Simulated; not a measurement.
**Stack of 1T-SnSSe under 1T-MgBr2, upper layer turned by 180° in a perpendicular field**

Aim: how the stack of 1T-SnSSe under 1T-MgBr2, upper layer turned by 180° screens a field along its normal, and what the field does to its bands. A positive field points along +c.

Method: plane-wave DFT, PBE-D3(BJ), built-in PAW.

Most raw output is cut from this account.

## (1) Set-up

The cell holds 6 atoms: 1 Se, 1 Sn, 1 S, 2 Br and 1 Mg. Cell: a = 3.833 Å, b = 3.833 Å, c = 46.224 Å, α = 90.0°, β = 90.0°, γ = 120.0°. Regions: layer 1: 1T-SnSSe, 3 atoms (1 Se, 1 Sn and 1 S); layer 2: 1T-MgBr2, 3 atoms (2 Br and 1 Mg). Vacuum lies along c.

## (2) Relaxation

The starting cell is a guess, so the in-plane lattice and the atoms are relaxed first, with the slab cut off from its images along the normal.

Input file input.yaml:

```yaml
crystal:
  lattice:
    - [3.8325, 0.0, 0.0]
    - [-1.91625, 3.31904236, 0.0]
    - [0.0, 0.0, 46.2240833837]
  atoms:
    - { symbol: Se, position: [0.6666666667, 0.3333333333, 0.4175312648] }
    - { symbol: Sn, position: [0.0, 0.0, 0.4424845737] }
    - { symbol: S, position: [0.3333333333, 0.6666666667, 0.4618343828] }
    - { symbol: Br, position: [0.6666666667, 0.3333333333, 0.5288989901] }
    - { symbol: Mg, position: [0.3333333333, 0.6666666667, 0.5556838626] }
    - { symbol: Br, position: [0.0, 0.0, 0.5824687352] }
  periodic: [true, true, false]
kpoints:
  mp_grid: { grid: [12, 12, 1] }
hamiltonian:
  xc: pbe
  dispersion: d3bj
scf:
  occupations: { method: fermi_dirac, width: 0.05 }
  convergence: { dr2_threshold: 1.0e-09 }
relax:
  f_tol: 0.004
  max_steps: 90
  cell: {}
output:
  write_potential: true
  write_density: true
  volumetric_format: npy
```

Command:

```
$ dft run input.yaml --threads 2 --pin off --max-ram 3072MiB --backend cpu --events-out ev --progress --plain --runs-dir out
```

Run time: 9.5 min. Hardware: 2 threads of Intel Xeon at 2.50GHz (Skylake/Cascade Lake), shared host; peak memory 0.96 GiB.

Step by step:

```csv
step,energy less that of the first step (eV),largest force component (eV/Å),volume (Å³)
1,0.0000,4.5822,587.98
2,-1.7627,2.7914,597.41
3,-2.5349,0.7698,594.78
4,-2.7030,0.1943,588.51
5,-2.7684,0.1082,583.40
6,-2.7843,0.0656,576.84
7,-2.7885,0.1550,570.71
8,-2.7894,0.0037,570.54
9,-2.7894,0.0029,570.45
10*,-2.7888,0.0026,570.45
```

Relaxation steps marked * repeat the geometry before them on a plane-wave basis chosen anew for their cell, so energy and pressure can jump there.

The run keeps the 6 symmetry operations that it works with, so distortions that break them were not tested.

```csv
cell as run,before,after,change
a (Å),3.833,3.775,-1.5 %
b (Å),3.833,3.775,-1.5 %
```

The atoms that moved most (Å, along periodic axes as changes of fractional coordinates times the final cell, across vacuum about the mean position):

```csv
atom,dx,dy,dz,length
Se1,0.000,0.000,-0.900,0.900
Br6,0.000,0.000,0.704,0.704
Sn2,0.000,0.000,-0.443,0.443
Mg5,0.000,0.000,0.408,0.408
Br4,0.000,0.000,0.119,0.119
S3,0.000,0.000,0.113,0.113
```

Final coordinates:

```xyz
6
Lattice="3.7749 0.0000 0.0000 -1.8875 3.2692 0.0000 0.0000 0.0000 46.2241" Properties=species:S:1:pos:R:3
Se    1.8875    1.0897   18.3999
Sn    0.0000    0.0000   20.0101
S     0.0000    2.1795   21.4605
Br    1.8875    1.0897   24.5666
Mg    0.0000    2.1795   26.0943
Br    0.0000    0.0000   27.6279
```

The lattice constant a goes from 3.833 to 3.775 Å.

## (3) Atoms held, field 0, start network

A sawtooth potential applies the field, turning back in the middle of the vacuum. With the dipole correction the typed value is the field outside the slab. The induced dipole is small, so the SCF threshold is tight.

The cell differs from the one that the last finished run ended in (c 46.224 → 27.228 Å).

Input file input.yaml:

```yaml
crystal:
  lattice:
    - [3.7749322143, 0.0, 0.0]
    - [-1.8874661072, 3.2691871952, 0.0]
    - [0.0, 0.0, 27.2280156721]
  atoms:
    - { symbol: Se, position: [0.6666666667, 0.3333333333, 0.3305418988] }
    - { symbol: Sn, position: [0.0, 0.0, 0.3896800788] }
    - { symbol: S, position: [0.3333333333, 0.6666666667, 0.4429509554] }
    - { symbol: Br, position: [0.6666666667, 0.3333333333, 0.5570266393] }
    - { symbol: Mg, position: [0.3333333333, 0.6666666667, 0.6131342782] }
    - { symbol: Br, position: [0.0, 0.0, 0.6694581012] }
kpoints:
  mp_grid: { grid: [12, 12, 1] }
  band_path:
    path: [[0, 0, 0], [0.5, 0, 0], [0.33333333, 0.33333333, 0], [0, 0, 0]]
    npoints: 16
hamiltonian:
  xc: pbe
  dispersion: d3bj
scf:
  occupations: { method: fermi_dirac, width: 0.02585 }
  convergence: { dr2_threshold: 1.0e-10 }
efield:
  axis: 3
  dipole_correction: true
  ramp_position: 0.97
  ramp_width: 0.06
  amplitude: 0
output:
  dos: { projected: true, e_range: [-6, 5] }
  write_potential: true
  write_density: true
  volumetric_format: npy
  elf: true
```

Elapsed: 61 s, on 2 threads; peak memory 0.77 GiB; 1.8 min of CPU time.

Numbers from this step:

| Property | Result |
| --- | --- |
| gap on the k-mesh | 1.002 eV |
| dipole along the normal | -0.01318 e·Å |
| gap along the path | 1.002 eV |
| smallest direct gap along the path | 1.410 eV |
| step between the vacuum levels | 0.1932 eV |
| ionisation energy, upper face | 6.270 eV |
| electron affinity, upper face | 5.268 eV |
| ionisation energy, lower face | 6.077 eV |
| gap, the smaller of path and mesh | 1.002 eV |

Running mean over a fixed 2.7 Å (it still follows the layers) of the planar mean; the ramp of the sawtooth is left out. Electron's electrostatic potential energy less the Fermi level against z:

```csv
z (Å),electron's electrostatic potential energy less the Fermi level (eV)
3.5,5.57
4.0,5.57
4.5,5.56
5.0,5.56
5.5,5.56
6.0,5.53
6.5,5.39
7.0,4.79
7.5,3.51
8.0,1.96
8.5,0.216
9.0,-1.41
9.5,-2.42
10.0,-3.08
10.5,-3.63
11.0,-3.83
11.5,-3.18
12.0,-2.02
12.5,-0.571
13.0,1.11
13.5,1.69
14.0,0.618
14.5,-1.06
15.0,-2.54
15.5,-4.63
16.0,-5.63
16.5,-5.13
17.0,-5.21
17.5,-5.57
18.0,-4.15
18.5,-2.11
19.0,-0.535
19.5,1.90
20.0,4.39
20.5,5.48
21.0,5.70
21.5,5.75
22.0,5.76
22.5,5.76
23.0,5.76
23.5,5.76
24.0,5.76
```

The density of states has structure finer than the step of the table below, so its rows give means over 0.2 eV, whole bins alone (the curve runs from -6 to 2.49 eV). Peaks (eV: height): -4.43: 12.2, -2.77: 7.59, -2.42: 8.48, -2.17: 13.1, -1.26: 12.6, 1.50: 8.19, 1.80: 7.55.

The density of states by energy, zero at the Fermi level of the run, which the smearing sets inside the gap; means over each step:

```csv
energy (eV),density of states (states/eV a cell)
-5.2,0
-5.0,1.12
-4.8,3.28
-4.6,5.66
-4.4,6.04
-4.2,4.13
-4.0,2.99
-3.8,2.91
-3.6,3.06
-3.4,3.60
-3.2,5.83
-3.0,6.29
-2.8,6.65
-2.6,5.85
-2.4,6.71
-2.2,9.21
-2.0,8.50
-1.8,4.28
-1.6,4.04
-1.4,4.04
-1.2,5.72
-1.0,4.68
-0.8,2.43
-0.6,1.27
-0.4,0.0196
-0.2,0
0.0,0
0.2,0
0.4,0.00515
0.6,0.508
0.8,0.840
1.0,0.973
1.2,1.19
1.4,2.48
1.6,2.96
1.8,1.84
2.0,0
```

Projected DOS per atom over height of the atomic layer and energy from the Fermi level. Layers: Se Sn S Br Mg Br from below.

Values in states/eV, 22 rows by 6 columns, each cell a mean:
```
0.00 0.00 0.00 0.00 0.00 0.00
0.25 0.34 0.28 0.00 0.00 0.00
0.74 0.88 0.75 0.00 0.00 0.00
0.33 0.40 0.32 0.00 0.00 0.00
0.21 0.26 0.21 0.00 0.00 0.00
0.01 0.01 0.01 0.00 0.00 0.00
0.00 0.00 0.00 0.00 0.00 0.00
0.34 0.02 0.07 0.00 0.00 0.00
1.79 0.08 0.94 0.04 0.00 0.01
2.67 0.09 2.34 0.19 0.00 0.08
1.22 0.13 1.29 0.70 0.00 0.71
0.54 0.23 0.62 2.95 0.01 3.16
0.51 0.27 0.69 2.66 0.01 2.83
0.87 0.53 1.16 1.75 0.02 1.94
0.82 0.63 1.18 1.62 0.02 1.60
0.52 0.47 0.75 0.76 0.02 0.73
0.40 0.36 0.53 0.83 0.01 0.74
0.45 0.45 0.63 1.69 0.23 1.65
0.58 0.62 0.66 1.36 0.59 1.24
0.09 0.10 0.11 0.26 0.10 0.17
0.00 0.00 0.00 0.00 0.00 0.00
0.13 0.12 0.13 0.01 0.00 0.00
```
Columns: height of the atomic layer (Å) from 9 to 18.2 (not evenly spaced); rows upwards: energy from the Fermi level (eV) from -5.96 to 2.41.

The electronic bands at the labelled points (eV, zero at the Fermi level of the run, which the smearing sets inside the gap):

```csv
point,band 27,band 28,band 29,band 30,band 31,band 32,band 33,band 34
Γ,-1.43,-1.37,-0.51,-0.51,1.22,2.77,3.59,4.29
halfway,-2.00,-1.73,-1.23,-0.68,1.47,3.78,4.68,5.17
M,-2.19,-1.98,-1.25,-0.92,0.49,3.68,3.99,5.06
halfway,-2.32,-2.20,-1.39,-1.21,1.22,4.41,4.87,5.00
K,-2.34,-2.28,-1.46,-1.26,1.52,4.70,5.08,5.18
halfway,-2.14,-1.83,-1.48,-0.95,1.77,4.42,4.73,5.01
Γ,-1.43,-1.37,-0.51,-0.51,1.22,2.77,3.59,4.29
```

Valence density in the ca plane at fractional y = 0.000, with atoms of Sn and Br within 0.2 Å of it. It is the smooth field of the valence electrons, not physical close to the nuclei.

Ten steps, logarithmic in the rise over the least value, from '0' (0 e/Å³) to '9' (13 e/Å³), each cell a mean:
```
00011369974100000000000012443443100000000000
00011246642110000000000012344442100000000000
00112223322211000011111111233321000000000000
01222221122221100012222111111110000000000000
01222211112222100112332110010000000000000000
01222211112221100012322111111100000000000000
01122222222221000011221111122211000000000000
00111234432110000001111011234432100000000000
00011357863110000000000012344443100000000000
00011379974100000000000012442343100000000000
```
Columns run along c (16.0 Å, from fractional 0.29 to 0.88 of the cell), rows up along a (3.8 Å). Atoms in or near the plane, at fractional coordinates: Sn at (0.39, 0.00), Br at (0.67, 0.00).

ELF in the ca plane at fractional y = 0.000, with atoms of Sn and Br within 0.2 Å of it. It is the smooth field of the valence electrons, not physical close to the nuclei.

Values, 6 rows by 16 columns, each cell a mean:
```
0.05 0.20 0.16 0.18 0.15 0.02 0.03 0.07 0.10 0.70 0.44 0.83 0.34 0.02 0.00 0.00
0.36 0.50 0.30 0.31 0.45 0.13 0.22 0.54 0.25 0.51 0.80 0.62 0.15 0.01 0.00 0.00
0.66 0.68 0.31 0.38 0.70 0.28 0.43 0.82 0.44 0.12 0.22 0.09 0.01 0.00 0.00 0.00
0.60 0.66 0.32 0.38 0.66 0.25 0.39 0.78 0.40 0.21 0.42 0.23 0.03 0.00 0.00 0.00
0.22 0.38 0.26 0.27 0.33 0.08 0.14 0.36 0.17 0.61 0.83 0.73 0.23 0.01 0.00 0.00
0.03 0.18 0.12 0.14 0.13 0.01 0.01 0.03 0.09 0.70 0.22 0.83 0.37 0.03 0.00 0.00
```
Columns run along c (16.0 Å, from fractional 0.29 to 0.88 of the cell), rows up along a (3.8 Å). Atoms in or near the plane, at fractional coordinates: Sn at (0.39, 0.00), Br at (0.67, 0.00).

Electrostatic potential energy in the ca plane at fractional y = 0.000, with atoms of Sn and Br within 0.2 Å of it. With pseudopotentials it is smooth inside the atoms' cores, unlike the true potential.

Ten even steps from '0' (-16 eV) to '9' (5 eV), each cell a mean:
```
99999999999999999998740799116899999999998871
99999999999999999998861021047899999999988875
99999999999999999988775312478899999988887777
99999999999999999987677767777789999877776667
99999999999999999876567888876789999876666567
99999999999999999976667777777789999876666667
99999999999999999987776545677899999887777777
99999999999999999998863000267899999998888876
99999999999999999998850375037899999999998873
99999999999999999998730999316899999999999861
```
Columns run along c (16.0 Å, from fractional 0.07 to 0.65 of the cell; values clipped at the 3rd and 97th percentile), rows up along a (3.8 Å). Atoms in or near the plane, at fractional coordinates: Sn at (0.39, 0.00).

The gap is 1.00 eV, with the valence edge 6.27 eV and the conduction edge 5.27 eV under the upper vacuum level.

## (4) Single point, field 0.1 V/Å

input.yaml, as its differences from that of step 3:

```diff
@@ -26,7 +26,6 @@
   dipole_correction: true
-  ramp_position: 0.97
-  ramp_width: 0.06
-  amplitude: 0
+  ramp_position: 0.9596
+  ramp_width: 0.0808
+  amplitude: 0.1
 output:
-  dos: { projected: true, e_range: [-6, 5] }
   write_potential: true
@@ -34,2 +33 @@
   volumetric_format: npy
-  elf: true
```

It took 68 s on 2 threads; peak memory 0.69 GiB.

The dipole is 0.0515 e·Å, 0.0647 e·Å from its value without field, and the gap 1.010 eV.

## (5) Atoms held, field -0.1 V/Å

input.yaml, as its differences from that of step 4:

```diff
@@ -28,3 +28,3 @@
   ramp_width: 0.0808
-  amplitude: 0.1
+  amplitude: -0.1
 output:
```

It took 66 s on 2 threads; peak memory 0.69 GiB.

The dipole is -0.0778 e·Å, -0.0646 e·Å from its value without field, and the gap 0.994 eV.

## (6) Response, atoms held

This step: plane-wave DFT, PBE-D3(BJ), built-in PAW; response to a field along the normal, atoms held.

The dipoles give the slope, and the difference of two potentials shows where the field is screened.

This step gave:

- equivalent conductor thickness p/(ε₀AE): 9.479 Å
- distance between the outer atoms: 9.228 Å

The dipole of the cell by applied field:

```csv
applied field (V/Å),dipole of the cell (e·Å)
-0.1000,-0.0778
0.0000,-0.0132
0.1000,0.0515
```

Local field over the applied field, running mean. From the potentials at -0.1 and 0.1 V/Å; running mean over 2.8 Å. Table of local field over applied field by z:

```csv
z (Å),local field over applied field
4.5,0.998
5.0,0.995
5.5,0.985
6.0,0.959
6.5,0.897
7.0,0.784
7.5,0.633
8.0,0.468
8.5,0.304
9.0,0.175
9.5,0.0958
10.0,0.0611
10.5,0.0508
11.0,0.0692
11.5,0.116
12.0,0.190
12.5,0.277
13.0,0.349
13.5,0.379
14.0,0.370
14.5,0.323
15.0,0.268
15.5,0.235
16.0,0.222
16.5,0.214
17.0,0.216
17.5,0.227
18.0,0.252
18.5,0.322
19.0,0.445
19.5,0.600
20.0,0.753
20.5,0.879
21.0,0.953
21.5,0.984
22.0,0.995
22.5,0.999
23.0,1.000
```

The induced electron density oscillates, so the rows of the table below give means over windows of 3.12 Å about each position, cut where the curve ends. Its maxima inside the range that stand out by 2 % of the span (Å: e/Å³ per V/Å): 7.9: 0.00353, 11.2: 8.3e-4, 14.3: 0.00284, 17.3: 0.00234. Its minima: 10.1: -0.00110, 12.9: -0.00277, 16.2: -0.00233, 19.1: -0.00369.

Electrons, planar mean, per unit field. The induced electron density by z; means over each step:

z (Å), induced electron density (e/Å³ per V/Å) and a bar from the least value:
```
     5.67    0.00029 ################
     8.79    0.00131 ##############################
    11.91   -0.00088 
    15.03    0.00038 #################
    18.15   -0.00071 ##
    21.27   -0.00039 #######
```

The smaller of the gaps on the path and on the k-mesh, counted as 0 under 0.03 eV. The gap by applied field:

```csv
applied field (V/Å),gap (eV)
-0.1000,0.994
0.0000,1.00
0.1000,1.01
```

By hand: between -0.1 and 0.1 V/Å the dipole changes by 0.1293 e·Å, a slope of 0.6465 e·Å²/V. A perfect conductor of thickness t has p = ε₀AEt, so t = 180.95 × 0.6465 / 12.341 = 9.48 Å (e/ε₀ = 180.95 V·Å, A in Å²).

The induced dipole is that of a conductor 9.48 Å thick.

## (7) Summary of results

```yaml
gap_without_field: 1.00 eV
ionisation_energy_upper_face: 6.27 eV
electron_affinity_upper_face: 5.27 eV
step_between_the_vacuum_levels: 0.193 eV
equivalent_conductor_thickness_atoms_held: 9.48 Å
```

The induced dipole equals that of a perfect conductor 9.48 Å thick, while the outer atoms lie 9.23 Å apart; an out-of-plane ε follows only once a thickness t is chosen, by 1 − 1/ε = 9.48 Å / t. The two faces differ: the vacuum level above lies 0.19 eV higher than the one below. The gap stays within 0.01 eV of 1.00 eV over the fields run, up to 0.1 V/Å in size. Semilocal functionals give gaps that are too small, and excitons are not included. Spin-orbit coupling is left out, which matters for the bands of elements this heavy.

[Logs are printed without paths, hosts, clocks, repeated set-up lines and the standing remarks that a program may print on its own settings, such as how far it seeks lower states.]

[Hosts, paths, dates, database ids (printed as entryN), source tags and the programs' standing remarks are cut or masked in the printed files.]

[Maps of the electrostatic potential energy from the program leave out the sawtooth potential of an applied field or a dipole correction, so their vacuum need not be flat; planar profiles and work functions include it.]
